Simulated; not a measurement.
Consider Co(0001).

The cell holds 7 atoms: 7 Co. Its edges and angles: a = 2.510 Å, b = 2.510 Å, c = 30.214 Å, α = 90.0°, β = 90.0°, γ = 60.0°. Vacuum lies along c.

```xyz
7
Lattice="2.5100 0.0000 0.0000 1.2550 2.1737 0.0000 0.0000 0.0000 30.2137" Properties=species:S:1:pos:R:3
Co    0.0000    0.0000    9.0000
Co    2.5100    1.4491   11.0356
Co    0.0000    0.0000   13.0712
Co    2.5100    1.4491   15.1068
Co    0.0000    0.0000   17.1424
Co    2.5100    1.4491   19.1780
Co    0.0000    0.0000   21.2137
```

Level of theory: plane-wave DFT, PBE, built-in PAW. Settings: metal Co, face 0001, setting PBE, built-in PAW (420 eV), starting moments 1.7 1.7 1.7 1.7 1.7 1.7 1.7 μB.

Running mean over 2.03561 Å of the planar mean; the ramp of the sawtooth is left out.

Predict the electron's electrostatic potential energy less the Fermi level against z.

In the vacuum the potential turns flat, and its height over the Fermi level, 4.98 eV, is the work function of the face beside that plateau.

Table of electron's electrostatic potential energy less the Fermi level by z:

```csv
z (Å),electron's electrostatic potential energy less the Fermi level (eV)
3.5,4.98
4.0,4.98
4.5,4.98
5.0,4.98
5.5,4.97
6.0,4.92
6.5,4.76
7.0,4.21
7.5,1.91
8.0,-3.45
8.5,-8.55
9.0,-10.3
9.5,-10.5
10.0,-10.5
10.5,-10.5
11.0,-10.5
11.5,-10.5
12.0,-10.5
12.5,-10.5
13.0,-10.5
13.5,-10.5
14.0,-10.5
14.5,-10.5
15.0,-10.5
15.5,-10.5
16.0,-10.5
16.5,-10.5
17.0,-10.5
17.5,-10.5
18.0,-10.5
18.5,-10.5
19.0,-10.5
19.5,-10.5
20.0,-10.5
20.5,-10.5
21.0,-10.4
21.5,-9.68
22.0,-5.94
22.5,-0.0935
23.0,3.59
23.5,4.61
24.0,4.88
24.5,4.95
25.0,4.97
25.5,4.98
26.0,4.98
26.5,4.98
```

Measured cost of this study's runs, whether or not they are used above (Co, 7 atoms, k-mesh 19×19×1), all on 4 threads of Arm Neoverse N1, shared host:

| run | level | cutoff | wall time |
| --- | --- | --- | --- |
| SCF | PBE, spin-polarised | 420 eV | 2.8 min |
| SCF | LDA, spin-polarised | 420 eV | 3.3 min |
| SCF | PBEsol, spin-polarised | 420 eV | 2.7 min |
| SCF | RPBE, spin-polarised | 420 eV | 2.6 min |
| SCF | r2SCAN, spin-polarised | 500 eV | 8.1 min |
| SCF | PBE, spin-polarised | 1320 eV | 14 min |
| SCF | PBE, spin-polarised | 1306.1 eV | 9.1 min |
| SCF | LDA, spin-polarised | 1306.1 eV | 10 min |
| relaxation of atoms | PBE, spin-polarised | 420 eV | 5.5 min |

[Logs are printed without paths, hosts, clocks, repeated set-up lines and the standing remarks that a program may print on its own settings, such as how far it seeks lower states.]

[Hosts, paths, dates, database ids (printed as entryN), source tags and the programs' standing remarks are cut or masked in the printed files.]

[Maps of the electrostatic potential energy from the program leave out the sawtooth potential of an applied field or a dipole correction, so their vacuum need not be flat; planar profiles and work functions include it.]
